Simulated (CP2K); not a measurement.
# NEXAFS of ethylene carbonate from linear-response TDDFT, part 2 of 2

Aim: the absorption lines of gas-phase ethylene carbonate (O K edge), atom by atom, and how they depend on functional, basis and the core-level correction.

CP2K 2026.2; core excitations of ethylene carbonate by linear-response TDDFT with core-valence separation.

So far. Step 2 (Geometry): The optimisation converged. Bond lengths (Å): O1–C2 1.205, C2–O3 1.383, C2–O6 1.377, O3–C4 1.449, C4–C5 1.531, C5–O6 1.450, C–H 1.095 to 1.099. Step 4 (GW2X correction, O K edge): Against PBEh(45%) in aug-cc-pVDZ, the leading lines move by +5.13 eV (O1, to 533.32) and +4.76 eV (O3, to 536.66).

## (5) Another functional, O K edge

Level of this step: core excitations by linear-response TDDFT with core-valence separation, all-electron GAPW, BHandHLYP (CP2K).

Changed: functional from PBEh(45%) to BHandHLYP.

run.inp

```
&GLOBAL
  PROJECT mol
  RUN_TYPE ENERGY
  PRINT_LEVEL LOW
&END GLOBAL
&FORCE_EVAL
  &DFT
    BASIS_SET_FILE_NAME EMSL_BASIS_SETS
    POTENTIAL_FILE_NAME POTENTIAL
    AUTO_BASIS RI_XAS MEDIUM
    CHARGE 0
    &MGRID
      CUTOFF 300
      REL_CUTOFF 50
      NGRIDS 5
    &END MGRID
    &QS
      METHOD GAPW
    &END QS
    &POISSON
      PERIODIC NONE
      PSOLVER WAVELET
    &END POISSON
    &SCF
      SCF_GUESS ATOMIC
      EPS_SCF 1.0E-07
      MAX_SCF 60
    &END SCF
    &XC
      &XC_FUNCTIONAL
        &HYB_GGA_XC_BHANDHLYP
        &END HYB_GGA_XC_BHANDHLYP
      &END XC_FUNCTIONAL
      &HF
        FRACTION 0.5
        &MEMORY
          MAX_MEMORY 3600
        &END MEMORY
      &END HF
    &END XC
    &XAS_TDP
      &DONOR_STATES
        DEFINE_EXCITED BY_INDEX
        ATOM_LIST 1 3
        STATE_TYPES 1s 1s
        N_SEARCH 6
        LOCALIZE
      &END DONOR_STATES
      TAMM_DANCOFF T
      N_EXCITED 30
      GRID O 150 200
      &KERNEL
        RI_REGION 3
        &XC_FUNCTIONAL
          &HYB_GGA_XC_BHANDHLYP
          &END HYB_GGA_XC_BHANDHLYP
        &END XC_FUNCTIONAL
        &EXACT_EXCHANGE
          FRACTION 0.5
        &END EXACT_EXCHANGE
      &END KERNEL
    &END XAS_TDP
    &LOCALIZE
    &END LOCALIZE
  &END DFT
  &SUBSYS
    &CELL
      ABC 13 13 13
      PERIODIC NONE
    &END CELL
    &TOPOLOGY
      &CENTER_COORDINATES
      &END CENTER_COORDINATES
    &END TOPOLOGY
    &COORD
      O     2.715431   -0.130982   -0.152685
      C     1.514662   -0.075435   -0.074841
      O     0.694822   -1.095866    0.372523
      C    -0.683194   -0.728384    0.117198
      C    -0.616391    0.791537   -0.049591
      O     0.765278    1.025624   -0.422718
      H    -1.291391   -1.051315    0.969096
      H    -1.018564   -1.242031   -0.795204
      H    -1.260581    1.173712   -0.848409
      H    -0.820074    1.333141    0.884632
    &END COORD
    &KIND O
      BASIS_SET aug-cc-pVDZ
      POTENTIAL ALL
    &END KIND
    &KIND C
      BASIS_SET aug-cc-pVDZ
      POTENTIAL ALL
    &END KIND
    &KIND H
      BASIS_SET aug-cc-pVDZ
      POTENTIAL ALL
    &END KIND
  &END SUBSYS
&END FORCE_EVAL
```

On the command line:

```
$ OMP_NUM_THREADS=2 cp2k.psmp -i run.inp -o run.out
```

Numbers of over 12 decimals in the logs are rounded to 6 here.

Log:

```text
 [... SCF ...]
 Total energy:                                              -342.263666
 [...]
  # Start of calculations for donor state of type 1s for atom   1 of kind O
    The following localized MO(s) have been associated with the donor state(s)
    based on the overlap with the components of a minimal STO basis:
                                             Spin   MO index     overlap(sum)
                                                1          3          0.99607
[...]
Mulliken population analysis retricted to the associated MO(s) yields:
                                                  Spin  MO index     charge
                                                     1         1      0.997
    Calculations done:
    First singlet XAS excitation energy (eV):                534.483699
  !===========================================================================!
  !     End of TDDFPT driven X-rays absorption spectroscopy calculations      !
  !===========================================================================!
 ENERGY| Total FORCE_EVAL ( QS ) energy [hartree]           -342.263666
```

The job ended after 76 s (2 threads of Arm Neoverse V1, shared host; peak memory 1.8 GiB).

Against PBEh(45%) in aug-cc-pVDZ, the leading lines move by +2.39 eV (O1, to 530.58) and +2.58 eV (O3, to 534.48); the strength of O1's goes from 0.0386 to 0.0338. The next line of O1 over the strength cut lies 0.34 eV higher, against 3.08.

## (6) GW2X on another functional, O K edge

Changed: functional from PBEh(45%) to BHandHLYP and GW2X switched on. The orbitals of the earlier run with this functional and basis are copied in, so most of the SCF is skipped.

run.inp

```
&GLOBAL
  PROJECT mol
  RUN_TYPE ENERGY
  PRINT_LEVEL LOW
&END GLOBAL
&FORCE_EVAL
  &DFT
    BASIS_SET_FILE_NAME EMSL_BASIS_SETS
    POTENTIAL_FILE_NAME POTENTIAL
    AUTO_BASIS RI_XAS MEDIUM
    CHARGE 0
    &MGRID
      CUTOFF 300
      REL_CUTOFF 50
      NGRIDS 5
    &END MGRID
    &QS
      METHOD GAPW
    &END QS
    &POISSON
      PERIODIC NONE
      PSOLVER WAVELET
    &END POISSON
    &SCF
      SCF_GUESS RESTART
      EPS_SCF 1.0E-07
      MAX_SCF 60
    &END SCF
    &XC
      &XC_FUNCTIONAL
        &HYB_GGA_XC_BHANDHLYP
        &END HYB_GGA_XC_BHANDHLYP
      &END XC_FUNCTIONAL
      &HF
        FRACTION 0.5
        &MEMORY
          MAX_MEMORY 3600
        &END MEMORY
      &END HF
    &END XC
    &XAS_TDP
      &DONOR_STATES
        DEFINE_EXCITED BY_INDEX
        ATOM_LIST 1 3
        STATE_TYPES 1s 1s
        N_SEARCH 6
        LOCALIZE
      &END DONOR_STATES
      TAMM_DANCOFF T
      N_EXCITED 30
      GRID O 150 200
      &KERNEL
        RI_REGION 3
        &XC_FUNCTIONAL
          &HYB_GGA_XC_BHANDHLYP
          &END HYB_GGA_XC_BHANDHLYP
        &END XC_FUNCTIONAL
        &EXACT_EXCHANGE
          FRACTION 0.5
        &END EXACT_EXCHANGE
      &END KERNEL
      &GW2X
      &END GW2X
    &END XAS_TDP
    &LOCALIZE
    &END LOCALIZE
  &END DFT
  &SUBSYS
    &CELL
      ABC 13 13 13
      PERIODIC NONE
    &END CELL
    &TOPOLOGY
      &CENTER_COORDINATES
      &END CENTER_COORDINATES
    &END TOPOLOGY
    &COORD
      O     2.715431   -0.130982   -0.152685
      C     1.514662   -0.075435   -0.074841
      O     0.694822   -1.095866    0.372523
      C    -0.683194   -0.728384    0.117198
      C    -0.616391    0.791537   -0.049591
      O     0.765278    1.025624   -0.422718
      H    -1.291391   -1.051315    0.969096
      H    -1.018564   -1.242031   -0.795204
      H    -1.260581    1.173712   -0.848409
      H    -0.820074    1.333141    0.884632
    &END COORD
    &KIND O
      BASIS_SET aug-cc-pVDZ
      POTENTIAL ALL
    &END KIND
    &KIND C
      BASIS_SET aug-cc-pVDZ
      POTENTIAL ALL
    &END KIND
    &KIND H
      BASIS_SET aug-cc-pVDZ
      POTENTIAL ALL
    &END KIND
  &END SUBSYS
&END FORCE_EVAL
```

Log:

```text
 [... SCF ...]
 Total energy:                                              -342.263666
 [...]
  # Start of calculations for donor state of type 1s for atom   1 of kind O
    The following localized MO(s) have been associated with the donor state(s)
    based on the overlap with the components of a minimal STO basis:
                                             Spin   MO index     overlap(sum)
                                                1          3          0.99607
[...]
4                        0.000045
      Final GW2X shift for this donor MO (eV):   1.492250
    Calculations done:
    First singlet XAS excitation energy (eV):                535.975949
    Ionization potentials for XPS (GW2X):                    539.421017
  !===========================================================================!
  !     End of TDDFPT driven X-rays absorption spectroscopy calculations      !
  !===========================================================================!
 ENERGY| Total FORCE_EVAL ( QS ) energy [hartree]           -340.557899
```

Run time: 29 s. Hardware: 2 threads; peak memory 1.8 GiB; 50 s of CPU time.

The closing ENERGY line (-340.558 Ha) differs from the SCF total energy (-342.264 Ha); it is printed after the GW2X step and isn't used here.

Against PBEh(45%) in aug-cc-pVDZ, the leading lines move by +4.23 eV (O1, to 532.42) and +4.08 eV (O3, to 535.98). The next line of O1 over the strength cut lies 0.34 eV higher, against 3.08.

```csv
atom,GW2X shift (eV),core ionisation energy (eV),leading line (eV),term value (eV)
O1,1.84,537.86,532.42,5.44
O3,1.49,539.42,535.98,3.44
```

## (7) Another basis, O K edge

Changed: basis from aug-cc-pVDZ to pc-2.

run.inp

```
&GLOBAL
  PROJECT mol
  RUN_TYPE ENERGY
  PRINT_LEVEL LOW
&END GLOBAL
&FORCE_EVAL
  &DFT
    BASIS_SET_FILE_NAME EMSL_BASIS_SETS
    POTENTIAL_FILE_NAME POTENTIAL
    AUTO_BASIS RI_XAS MEDIUM
    CHARGE 0
    &MGRID
      CUTOFF 300
      REL_CUTOFF 50
      NGRIDS 5
    &END MGRID
    &QS
      METHOD GAPW
    &END QS
    &POISSON
      PERIODIC NONE
      PSOLVER WAVELET
    &END POISSON
    &SCF
      SCF_GUESS ATOMIC
      EPS_SCF 1.0E-07
      MAX_SCF 60
    &END SCF
    &XC
      &XC_FUNCTIONAL
        &HYB_GGA_XC_PBEH
          _BETA 0.45
        &END HYB_GGA_XC_PBEH
      &END XC_FUNCTIONAL
      &HF
        FRACTION 0.45
        &MEMORY
          MAX_MEMORY 3600
        &END MEMORY
      &END HF
    &END XC
    &XAS_TDP
      &DONOR_STATES
        DEFINE_EXCITED BY_INDEX
        ATOM_LIST 1 3
        STATE_TYPES 1s 1s
        N_SEARCH 6
        LOCALIZE
      &END DONOR_STATES
      TAMM_DANCOFF T
      N_EXCITED 30
      GRID O 150 200
      &KERNEL
        RI_REGION 3
        &XC_FUNCTIONAL
          &HYB_GGA_XC_PBEH
            _BETA 0.45
          &END HYB_GGA_XC_PBEH
        &END XC_FUNCTIONAL
        &EXACT_EXCHANGE
          FRACTION 0.45
        &END EXACT_EXCHANGE
      &END KERNEL
    &END XAS_TDP
    &LOCALIZE
    &END LOCALIZE
  &END DFT
  &SUBSYS
    &CELL
      ABC 13 13 13
      PERIODIC NONE
    &END CELL
    &TOPOLOGY
      &CENTER_COORDINATES
      &END CENTER_COORDINATES
    &END TOPOLOGY
    &COORD
      O     2.715431   -0.130982   -0.152685
      C     1.514662   -0.075435   -0.074841
      O     0.694822   -1.095866    0.372523
      C    -0.683194   -0.728384    0.117198
      C    -0.616391    0.791537   -0.049591
      O     0.765278    1.025624   -0.422718
      H    -1.291391   -1.051315    0.969096
      H    -1.018564   -1.242031   -0.795204
      H    -1.260581    1.173712   -0.848409
      H    -0.820074    1.333141    0.884632
    &END COORD
    &KIND O
      BASIS_SET pc-2
      POTENTIAL ALL
    &END KIND
    &KIND C
      BASIS_SET pc-2
      POTENTIAL ALL
    &END KIND
    &KIND H
      BASIS_SET pc-2
      POTENTIAL ALL
    &END KIND
  &END SUBSYS
&END FORCE_EVAL
```

Log:

```text
 [... SCF ...]
 Total energy:                                              -342.176500
 [...]
  # Start of calculations for donor state of type 1s for atom   1 of kind O
    The following localized MO(s) have been associated with the donor state(s)
    based on the overlap with the components of a minimal STO basis:
                                             Spin   MO index     overlap(sum)
                                                1          3          0.99910
[...]
Mulliken population analysis retricted to the associated MO(s) yields:
                                                  Spin  MO index     charge
                                                     1         1      1.000
    Calculations done:
    First singlet XAS excitation energy (eV):                531.372295
  !===========================================================================!
  !     End of TDDFPT driven X-rays absorption spectroscopy calculations      !
  !===========================================================================!
 ENERGY| Total FORCE_EVAL ( QS ) energy [hartree]           -342.176500
```

It took 98 s on 2 threads; peak memory 2.7 GiB; 2.9 min of CPU time.

Against PBEh(45%) in aug-cc-pVDZ, the leading lines move by -0.60 eV (O1, to 527.59) and -0.53 eV (O3, to 531.37); the strength of O1's goes from 0.0386 to 0.0406. The next line of O1 over the strength cut lies 3.59 eV higher, against 3.08.

```csv
atom,energy (eV),states,"strength, one atom"
O1 (bonded to C),527.59,1,0.0406
,531.18,1,0.0039
,531.89,1,0.0017
,533.60,1,0.0149
"O3 (bonded to 2 C), 2 alike",531.37,1,0.0222
,531.48,1,0.0245
,532.83,1,0.0110
,533.72,1,0.0330
```

## (8) The O K edge level by level

```csv
level,exact exchange (%),O1 (eV),O3 (eV)
PBEh(45%),45,528.19,531.90
BHandHLYP,50,530.58,534.48
PBEh(45%) + GW2X,45,533.32,536.66
BHandHLYP + GW2X,50,532.42,535.98
```

Leading lines.

## (9) Outcome

```yaml
o_1s_ionisation_energy_pbeh_45_gw2x: O1 538.10 and O3 539.73 eV
o_k_edge_leading_lines_pbeh_45_gw2x: O1 533.32 eV and O3 536.66 eV
```

What this shows: With GW2X the ionisation energy of O1 follows the functional less (538.10 and 537.86 eV) than the term value does (4.78 and 5.44 eV). At the O K edge the leading line of O1 moves from 528.2 eV (PBEh(45%)) to 530.6 eV (BHandHLYP); with GW2X it lies at 533.3 eV (PBEh(45%)) and 532.4 eV (BHandHLYP). At PBEh(45%) + GW2X the leading lines run from O1 (bonded to C) to O3 (bonded to 2 C) over 3.34 eV. Lines are vertical, at one geometry, with no vibrational structure. GW2X ionisation energies and lines can be off by 1 to 2 eV either way, and a good line position may hide errors that cancel. These values hold no scalar relativity, about 0.4 eV for O 1s. Rydberg lines, and the discretised continuum above threshold, depend on the basis and the box.

[Banner, clock and machine lines of the logs are left out without a mark of their own.]

[Logs are printed without paths, hosts, clocks, repeated set-up lines and the standing remarks that a program may print on its own settings, such as how far it seeks lower states.]

[Hosts, paths, dates, database ids (printed as entryN), source tags and the programs' standing remarks are cut or masked in the printed files.]
